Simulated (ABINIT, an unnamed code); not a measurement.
## AlGaP2 (zincblende [001] superlattice) (P-4m2): changed settings of a GW run in ABINIT

A base run on AlGaP2 (zincblende [001] superlattice) (P-4m2), then changed inputs.

Method: LDA and many-body steps on it, plane waves, in ABINIT 10.8.3.

Most raw output is cut from this account.

The structure was built from a prototype and need not be the compound's stable phase.

**1. Set-up**

Symmetry: P-4m2, No. 115, tetragonal system. Conventional cell: a = 3.832 Å, b = 3.832 Å, c = 5.405 Å, α = 90.00°, β = 90.00°, γ = 90.00°. Nearest to Ga lie 4 P at 2.34 Å. P has 2 Ga at 2.34 Å and 2 Al at 2.35 Å nearest. Al has 4 P at 2.35 Å nearest. It derives from GaP. Farther neighbours are not listed.

The structure was relaxed with LDA. The structure type comes from a generator and need not be one that this composition takes. The runs that relaxed it are not among those shown.

**2. Screening, 4×4×4 mesh, 128 bands, screening to 176.9 eV**

This step: ABINIT 10.8.3; RPA screening on LDA, plane waves, norm-conserving pseudopotentials.

The RPA dielectric matrix is built and inverted for each q.

run.abi

```
acell 3*1.0 Angstrom
rprim 
  3.831797478269 -0.000000000000 -0.000000000000
  -0.000000000000 3.831797478269 0.000000000000
  -0.000000000000 0.000000000000 5.404841216857
ntypat 3
znucl 31 15 13
natom 4
typat 1 2 3 2
xred 
  -0.000000000000 -0.000000000000 0.125000000000
  0.500000000000 -0.000000000000 0.374237784154
  0.500000000000 0.500000000000 0.625000000000
  -0.000000000000 0.500000000000 0.875739439871
pp_dirpath "pseudos"
pseudos "Ga.upf, P.upf, Al.upf"
ecut 45
ngkpt 4 4 4
nshiftk 1
shiftk 0 0 0
kptopt 1
chksymbreak 0
istwfk *1
occopt 1
irdwfk 1
optdriver 3
nband 128
ecuteps 6.5
inclvkb 2
awtr 1
symchi 1
indata_prefix "in"
outdata_prefix "out"
tmpdata_prefix "tmp"
```

Started as:

```
OMP_NUM_THREADS=1 mpirun -n 4 abinit run.abi > log
```

Wall time 13 min (4 MPI ranks of Arm Neoverse V1, shared host); peak memory 4.4 GiB; 53 min of CPU time.

Numbers from this step:

| Quantity | Value |
| --- | --- |
| ε∞ with local fields, on this mesh, along the program's q direction | 11.06 |
| the same without local fields | 12.39 |
| plasma frequency | 24.31 eV |
| plane waves in the screening matrix | 403 |

Local fields lower ε∞ by 11 %. On a Γ-centred mesh this coarse the value itself is usually too large, while a short band sum pulls it down.

**3. Base**

The self-energy is evaluated for the states that the input lists, and the levels follow from it, in one-shot runs by the linearised quasiparticle equation.

This step: G0W0 on LDA, plane waves, norm-conserving pseudopotentials.

run.abi: that of step 2 with these lines changed.

```diff
@@ -25,8 +25,17 @@
 irdwfk 1
-optdriver 3
+optdriver 4
 nband 128
+gwcalctyp 0
+ecutsigx 45
+symsigma 1
+nkptgw 2
+kptgw 
+  0.0000000000 0.0000000000 0.0000000000
+  0.5000000000 0.5000000000 0.0000000000
+bdgw 
+  16 19
+  15 19
 ecuteps 6.5
-inclvkb 2
-awtr 1
-symchi 1
+irdscr 1
+ppmodel 1
 indata_prefix "in"
```

Elapsed: 70 s, on 4 MPI ranks; peak memory 4.2 GiB; 4.7 min of CPU time.

Numbers from this step:

| Quantity | Value |
| --- | --- |
| G0W0 gap on the points computed | 2.269 eV |
| starting gap on the mesh | 1.439 eV |
| k of the valence top | 0, 0, 0 |
| k of the conduction bottom | 0.5, 0.5, 0 |
| Z at the valence top | 0.774 |
| Z at the conduction bottom | 0.801 |
| least direct G0W0 gap on the computed points | 2.316 eV |

The gap on the mesh goes from 1.44 eV to 2.27 eV, a correction of +0.83 eV.

**4. Smaller part of the screening matrix**

run.abi: that of step 3 with these lines changed.

```diff
@@ -37,3 +37,3 @@
   15 19
-ecuteps 6.5
+ecuteps 1.6
 irdscr 1
```

Run time: 9.4 s. Hardware: 4 MPI ranks; peak memory 2.1 GiB.

This step gave:

* G0W0 gap on the points computed: 1.988 eV
* starting gap on the mesh: 1.439 eV
* k of the valence top: 0, 0, 0
* k of the conduction bottom: 0.5, 0.5, 0
* Z at the valence top: 0.787
* Z at the conduction bottom: 0.805
* least direct G0W0 gap on the computed points: 2.045 eV

**5. Exchange cutoff of one hartree**

run.abi: that of step 4 with these lines changed.

```diff
@@ -28,3 +28,3 @@
 gwcalctyp 0
-ecutsigx 45
+ecutsigx 1
 symsigma 1
@@ -37,3 +37,3 @@
   15 19
-ecuteps 1.6
+ecuteps 6.5
 irdscr 1
```

It took 7.3 s on 4 MPI ranks; peak memory 1.9 GiB; 29 s of CPU time.

The run ended normally, though the input holds a fault or crude settings.

The fault put into this input: exchange cutoff of one hartree. It printed a gap of 1.08 eV, an artefact of the input.

**6. Side by side**

Times are wall times on 4 MPI ranks of Arm Neoverse V1, shared host, good to a factor of about two. A run's time includes the screening step that it read.

```csv
run,mesh,bands,screening cutoff (eV),DFT gap (eV),gap on the mesh (eV),direct (eV),ε∞ used,time
base,4×4×4,128,176.9,1.439,2.269,2.316,11.06,14 min
smaller part of the screening matrix,4×4×4,128,43.5,1.439,1.988,2.045,11.06,13 min
```

**7. Outcome**

| Quantity | Value |
| --- | --- |
| base | 2.269 eV |
| smaller part of the screening matrix | 1.988 eV |
| known limits | not at the basis limit; no spin-orbit coupling; coarse k mesh |

What this shows: Smaller part of the screening matrix: −0.281 eV against base (keys changed: ecuteps). Bands and cutoff are finite, so the gap is not at the basis limit. The miss can reach some tenths of an eV and take either sign; the mesh is an error of its own. In the G0W0 runs levels were corrected at 2 k points alone, so a gap called «on the mesh» is the least over those, and an edge elsewhere would be missed. The 4×4×4 mesh is coarse for this cell, which bears on the long-range parts of exchange and screening. The many-body steps are scalar-relativistic: spin-orbit coupling is not in them.

[Paths, hosts, dates, memory and timing lines, banners, echoed tables and standing remarks are left out of the program output.]

[Logs are printed without paths, hosts, clocks, repeated set-up lines and the standing remarks that a program may print on its own settings, such as how far it seeks lower states.]

[Runs of the session that timed out or met a known fault of the program may be left out.]

[Hosts, paths, dates, database ids (printed as entryN), source tags and the programs' standing remarks are cut or masked in the printed files.]

[G0W0 gaps are taken among the corrected bands and points alone; a level outside them can change the order at an edge.]

[Where the unnamed code stands beside ABINIT at settings called matched, ABINIT's density can come from a denser mesh and the files from another edition; pairs whose starting gaps differed by over 0.03 eV were left out, so agreement reads better than it is.]
